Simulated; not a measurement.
# Amorphous Si0.7Ge0.3 (77 atoms): geometry optimisation, part 2 of 2

How does amorphous Si0.7Ge0.3 (77 atoms) relax, and what do bonds, charges and levels look like afterwards?

Kohn-Sham DFT, PBE, PAW (set soft_2), plane waves.

The cell: 54 Si and 23 Ge. The quench rate of 20 K/ps is orders of magnitude faster than experiment. The network of bonds at the start is that of the classical potential that made the cell. Sampling is at Γ alone, for a cell whose shortest periodic width is 12 Å.

So far. Step 3 (Relaxation): The relaxation changed the energy by -35.3 meV/atom, and atoms moved by 0.29 Å r.m.s., 1.3 Å at most.

**4. Local order after relaxation**

Bonds before and after, by the cutoffs listed below:

```csv
pair,bonds before,bonds after,mean before (Å),mean after (Å),spread before (Å),spread after (Å)
Si-Si,78,77,2.410,2.390,0.065,0.066
Si-Ge,67,68,2.471,2.478,0.094,0.081
Ge-Ge,14,13,2.526,2.528,0.080,0.065
```

Density 3.2 g/cm³, 21.48 Å³ an atom.

g(r), total and by pair (bins of 0.1 Å):

```csv
r (Å),total,Si-Si,Si-Ge,Ge-Ge
2.15,0.00,0.00,0.00,0.00
2.25,0.34,0.70,0.00,0.00
2.35,4.32,7.33,1.70,0.00
2.45,5.18,3.49,7.39,4.10
2.55,1.51,0.56,1.96,4.59
2.65,0.44,0.13,0.59,1.44
2.75,0.06,0.00,0.14,0.00
2.85,0.05,0.00,0.00,0.60
2.95,0.10,0.00,0.25,0.00
3.05,0.09,0.00,0.11,0.53
3.15,0.22,0.27,0.21,0.00
3.25,0.34,0.52,0.20,0.00
3.35,0.28,0.08,0.57,0.00
3.45,0.89,1.29,0.62,0.00
3.55,1.06,1.15,0.84,1.58
3.65,1.36,1.22,1.43,1.86
3.75,1.68,1.86,1.74,0.35
3.85,1.89,2.08,1.64,2.02
3.95,1.68,1.73,1.56,1.91
4.05,1.41,1.21,1.68,1.21
4.15,1.68,1.36,2.09,1.45
4.25,1.45,1.50,1.35,1.65
4.35,1.15,1.10,1.18,1.32
4.45,0.79,0.96,0.59,0.74
4.55,0.84,0.92,0.87,0.24
4.65,0.76,0.71,0.79,0.92
4.75,0.98,0.92,0.94,1.55
4.85,0.89,0.92,0.86,0.85
4.95,0.78,0.85,0.82,0.20
5.05,0.63,0.53,0.71,0.78
5.15,0.79,0.92,0.68,0.56
5.25,0.71,0.72,0.69,0.72
5.35,1.07,1.17,1.04,0.69
5.45,0.87,0.82,0.93,0.84
5.55,0.88,0.85,0.79,1.46
5.65,0.97,0.88,1.10,0.94
5.75,1.11,1.09,1.12,1.21
5.85,1.22,1.05,1.52,0.73
```

Bonds by pair of elements; cutoffs follow the first minimum of g(r), held within bounds set by covalent radii, and pairs that aren't listed don't count as bonded:

```csv
pair A-B,cutoff (Å),bonds,mean length (Å),spread (Å),shortest (Å),B about A,A about B
Si-Si,2.88,77,2.39,0.066,2.28,2.85,2.85
Si-Ge,2.88,68,2.48,0.081,2.34,1.26,2.96
Ge-Ge,2.77,13,2.53,0.065,2.44,1.13,1.13
```

How many atoms have how many bonded neighbours:

```csv
element,mean,3,4,5
Ge,4.09,1,19,3
Si,4.11,0,48,6
```

Bond angles (no mean is given where the spread exceeds 20°):

```csv
angle,count,mean (°),spread (°)
Si-Si-Si,167,109,16.3
Ge-Si-Si,146,107,14.1
Si-Ge-Si,80,109,14.7
Ge-Ge-Si,53,106,14.9
Ge-Si-Ge,35,111,17.2
```

Bond length by coordination (bonds to H left out):

```csv
element,coordination,atoms,mean bond length (Å)
Ge,3,1,2.55
Ge,4,19,2.47
Ge,5,3,2.57
Si,4,48,2.41
Si,5,6,2.48
```

Rings of the network by King's shortest-path rule, up to 12 atoms, one path for each pair of neighbours; H, halogens, alkali and alkaline-earth atoms are left out, and the last column divides by all other atoms, bonded or not:

```csv
ring size (atoms),rings,per network atom
4,10,0.13
5,43,0.558
6,61,0.792
7,40,0.519
8,7,0.091
```

For some of the pairs, g(r) has its first main peak near 2.4 Å (Si-Si), 2.5 Å (Si-Ge) and 2.5 Å (Ge-Ge). Counting bonds as in the table, 83 % of Ge atoms have 4 and 89 % of Si atoms have 4 bonded neighbours. The Si-Si-Si angle averages 109° with a spread of 16°. Rings of 6 atoms are the most common (38 % of those counted); sizes run from 4 to 8.

**5. Single point at the relaxed geometry**

The electronic structure is read at the final geometry, in a run of its own.

input.yaml

```yaml
crystal:
  lattice:
    - [11.8258, 0.0, 0.0]
    - [0.0, 11.8258, 0.0]
    - [0.0, 0.0, 11.8258]
  atoms:
    - { symbol: Si, position: [0.03836, 0.45279, 0.71083] }
    - { symbol: Si, position: [0.85209, 0.86638, 0.92184] }
    - { symbol: Si, position: [0.66435, 0.35449, 0.07484] }
    - { symbol: Si, position: [0.55546, 0.19647, 0.63897] }
    [... 67 atom lines left out ...]
    - { symbol: Ge, position: [0.40142, 0.93904, 0.44109] }
    - { symbol: Ge, position: [0.30065, 0.99992, 0.7819] }
    - { symbol: Ge, position: [0.77931, 0.05543, 0.51507] }
    - { symbol: Ge, position: [0.31498, 0.00563, 0.1151] }
    - { symbol: Ge, position: [0.43271, 0.45133, 0.33826] }
    - { symbol: Ge, position: [0.83463, 0.77799, 0.32118] }
kpoints:
  mp_grid: { grid: [1, 1, 1] }
hamiltonian:
  xc: pbe
scf:
  occupations: { method: gaussian, width: 0.025 }
output:
  forces: true
  stress: true
  populations: true
  dos:
    method: { smearing: { sigma: 0.08 } }
    de: 0.1
    projected: { site_lists: { Ge: [Ge], Si: [Si] } }
  eigenvalues: true
  write_density: true
  write_potential: true
  volumetric_format: npy
```

On the command line:

```console
> dft run input.yaml --threads 4 --pin off --max-ram 8192MiB --backend cpu --events-out ev --progress --plain --runs-dir out
```

Numbers of over 12 decimals in the logs are rounded to 6 here.

What it wrote:

```text
[...]
Crystal: 77 atoms, lattice volume = 1653.833 Å³
Basis set: ecut = 420 eV, 32423 PW (Γ), exchange–correlation on 160×160×160 points (8 copies of the dense FFT grid, shifted against one another)
Bands: 346, of which v1, the nominal top of the filled ones, is band 269 counted from 1 (268 counted from 0)
Symmetry: 1 space group operations
[...]
k-points: 1
[...]
SCF iter   1: F=—  HF=-133097.937386 eV  |F-HF|=—  |Δ(HF+E_count)|=         —  Δρ=3.95e-3  dr2=8.47e-1  ethr=1.77e-3  ⟨swp⟩=6.0  Hψ=1396  notcnv=0  defer=18
[...]
SCF iter  11: F=-133097.793575 eV  HF=-133097.793575 eV  |F-HF|=1.63e-8  |Δ(HF+E_count)|=   7.96e-8  Δρ=8.45e-7  dr2=4.37e-8  ethr=1.86e-11  ⟨swp⟩=16.0  Hψ=2616  notcnv=0
SCF 1 converged in 11 iterations: F = -133097.793575 eV  dr2 = 4.37e-8
[...]
SCF converged after 11 iterations
Free energy (F): -133097.793575 eV
[...]
Internal energy: -133097.793575 eV  (E = F + TS)
E sigma→0 (E₀):  -133097.793575 eV
Fermi energy:    6.695182 eV
[...]
--- Forces (eV/Å), atoms counted from 1 ---
  atom   1  Si    -0.03283238     0.00512703     0.00123967
  atom   2  Si     0.00083799    -0.01043822     0.00362065
  atom   3  Si    -0.00615426     0.00718310    -0.00039724
  atom   4  Si     0.00066732     0.01091339    -0.00010130
  atom   5  Si    -0.00537010     0.00929092     0.00312460
  atom   6  Si     0.01649846    -0.00410438     0.00501788
  atom   7  Si    -0.00098004    -0.00385181     0.00341553
  atom   8  Si    -0.03210818    -0.01187814    -0.01438105
  atom   9  Si     0.00215549    -0.00245577     0.00668148
  atom  10  Si     0.00348309     0.00200889    -0.00410943
  atom  11  Si    -0.00009311     0.01043108    -0.00073034
  atom  12  Si    -0.00170251    -0.00414148     0.00548157
  atom  13  Si     0.00583906    -0.00530311    -0.00367969
  atom  14  Si     0.01223259    -0.00434815     0.00905354
[...]
atom  76  Ge     0.01162150     0.01234231     0.02162801
  atom  77  Ge    -0.00741883    -0.00181283     0.00883419
  max |Σ_I F_I| component: 3.10e-5 eV/Å
--- Stress (GPa, compression-positive) ---
        1.011102      -1.156247      -1.309810
       -1.156247      -0.517191      -0.767619
       -1.309810      -0.767619       0.302916
  P = ⅓ Tr σ = 0.2656 GPa (2.656 kbar)
--- Band table (eV) ---
[...]
--- Löwdin populations: 77 sites ---
  site symbol       q [e]
     0     Si      3.9260
     1     Si      3.9968
     2     Si      3.9873
[...]
76     Ge     14.0012
  spilling = 0.005667 (of n_electrons = 538.000000)
```

The job ended after 27 s (4 threads of Arm Neoverse V1, shared host; peak memory 1.9 GiB; 1.7 min of CPU time).

Read from the output:

```yaml
free_energy: -133097.7936 eV
free_energy_per_atom: -1728.5428 eV/atom
scf_cycles: 11
pressure: 0.2656 GPa
r_m_s_force_component: 0.00996 eV/Å
longest_force: 0.0503 eV/Å
fermi_energy: 6.695 eV
spacing_of_highest_filled_and_lowest_empty_level: 0.2509 eV
spilling_of_the_projection: 0.005667
```

Löwdin charges by element and coordination (they lack the spilled electrons, 0.040 e an atom on average):

```csv
element,coordination,atoms,mean charge (e),spread,least,most
Ge,all,23,-0.0052,0.0292,-0.0633,0.0746
Ge,3,1,0.0168,0,0.0168,0.0168
Ge,4,19,-0.0026,0.0291,-0.0633,0.0746
Ge,5,3,-0.0294,0.0191,-0.0434,-0.0025
Si,all,54,0.0587,0.0314,-0.0035,0.126
Si,4,48,0.0594,0.0306,-0.0035,0.126
Si,5,6,0.0532,0.0368,0.0048,0.121
```

Density of states as counts of states in windows of 1 eV (from the Fermi level), total and the larger projections:

```csv
from (eV),to (eV),total,Si p,Ge p,Si s,Ge s
-14,-13,0.0,0.0,0.0,0.0,0.0
-13,-12,2.0,0.0,0.0,1.3,0.7
-12,-11,12.2,2.2,0.9,5.7,3.3
-11,-10,24.5,5.4,2.2,10.7,6.1
-10,-9,16.7,4.0,1.5,7.0,4.1
-9,-8,23.8,6.1,2.2,9.9,5.5
-8,-7,23.2,6.9,2.9,9.6,3.7
-7,-6,20.0,7.9,2.6,6.9,2.5
-6,-5,16.6,7.4,3.1,4.3,1.6
-5,-4,24.2,13.9,5.2,3.8,1.1
-4,-3,34.3,21.3,8.7,2.9,1.1
-3,-2,49.6,31.7,13.6,2.6,1.1
-2,-1,40.7,26.0,11.6,1.8,0.7
-1,0,20.3,12.1,5.6,1.4,0.7
0,1,20.0,9.5,4.3,3.2,1.7
1,2,37.9,17.2,7.7,6.1,3.0
2,3,45.8,21.4,9.5,5.8,2.1
```

The curve was stored every 0.10 eV, coarse against its broadening of 0.08 eV, so these counts are rough.

Between -25 and -14 eV lie 230 more states.

The levels nearest the highest filled one (over half full), pooled over k-points and spins:

```csv
level less the highest filled one (eV),occupation
-0.520,2
-0.450,2
-0.274,2
-0.215,2
-0.0285,2
0,2
0.251,0
0.348,0
0.472,0
0.485,0
0.722,0
0.776,0
```

Mean Löwdin charges: Ge -0.01, Si +0.06 e (they miss 0.57 % of the electrons, so they add up to more than the cell's charge). Charges this small depend on the projection, at times even in sign. Within 0.4 eV of the Fermi level the largest share is Si p (56 % of the projected weight).

The surroundings of Ge67, which has 3 bonded neighbours where the commonest count for Ge is 4, nearest first, numbered as they follow in the input and with coordinates relative to it.

```csv
atom,x,y,z,distance (Å),bonds,Löwdin charge (e)
Ge67,0.00,0.00,0.00,0.00,3,0.02
Si35,2.47,0.17,-0.29,2.50,4,0.00
Si43,-1.04,-2.10,-0.89,2.51,4,0.03
Ge64,0.19,-0.13,2.64,2.65,5,-0.04
Ge55,-0.23,2.28,-1.77,2.90,5,-0.04
Si36,1.90,1.51,1.63,2.93,4,0.09
Si14,2.01,1.31,-2.28,3.31,4,0.13
Si6,-2.54,2.54,-0.48,3.62,4,0.06
Si50,-2.02,0.56,-3.00,3.66,4,0.05
Ge58,-2.36,-0.70,2.73,3.67,4,0.07
```

The column of bonds counts only the pairs Si-Si within 2.88 Å, Si-Ge within 2.88 Å, Ge-Ge within 2.77 Å; other neighbours, such as metal atoms beside each other in a compound, aren't counted, and periodic images can show an atom twice.

**6. Summary of results**

| Item | Value |
| --- | --- |
| energy change in the relaxation | -35.33 meV/atom |
| r.m.s. displacement | 0.2893 Å |
| largest displacement | 1.267 Å |
| free energy per atom | -1728.5428 eV/atom |
| pressure | 0.2656 GPa |
| r.m.s. force component | 0.00996 eV/Å |
| gap (highest filled to lowest empty level) | 0.2509 eV |
| wall time of the 3 DFT runs | 3.5 min |

Relaxation lowers the energy by 35.3 meV/atom and moves atoms by 0.29 Å r.m.s.; the r.m.s. force component goes from 0.25 to 0.0100 eV/Å. By the final cutoffs 5 of 159 bonded pairs parted and 4 joined. From the first step to the last the energy fell by 2.720 eV, and the largest move was 1.27 Å (Ge56). The Si-Si bonds change most in mean length: from 2.410 Å (spread 0.065) to 2.390 Å (spread 0.066), and their number from 78 to 77. Counting bonds as in the table, 83 % of Ge atoms have 4 and 89 % of Si atoms have 4 bonded neighbours. Between filled and empty levels lie 0.251 eV (at Γ alone); a semilocal functional tends to put such gaps too low. In a disordered cell it changes from sample to sample, and tail or defect levels can set it.

What to keep in mind: The starting topology of bonds comes from the classical model; in DFT 5 of its 159 bonded pairs passed out of the cutoffs and 4 came within them.

[Logs are printed without paths, hosts, clocks, repeated set-up lines and the standing remarks that a program may print on its own settings, such as how far it seeks lower states.]

[Hosts, paths, dates, database ids (printed as entryN), source tags and the programs' standing remarks are cut or masked in the printed files.]
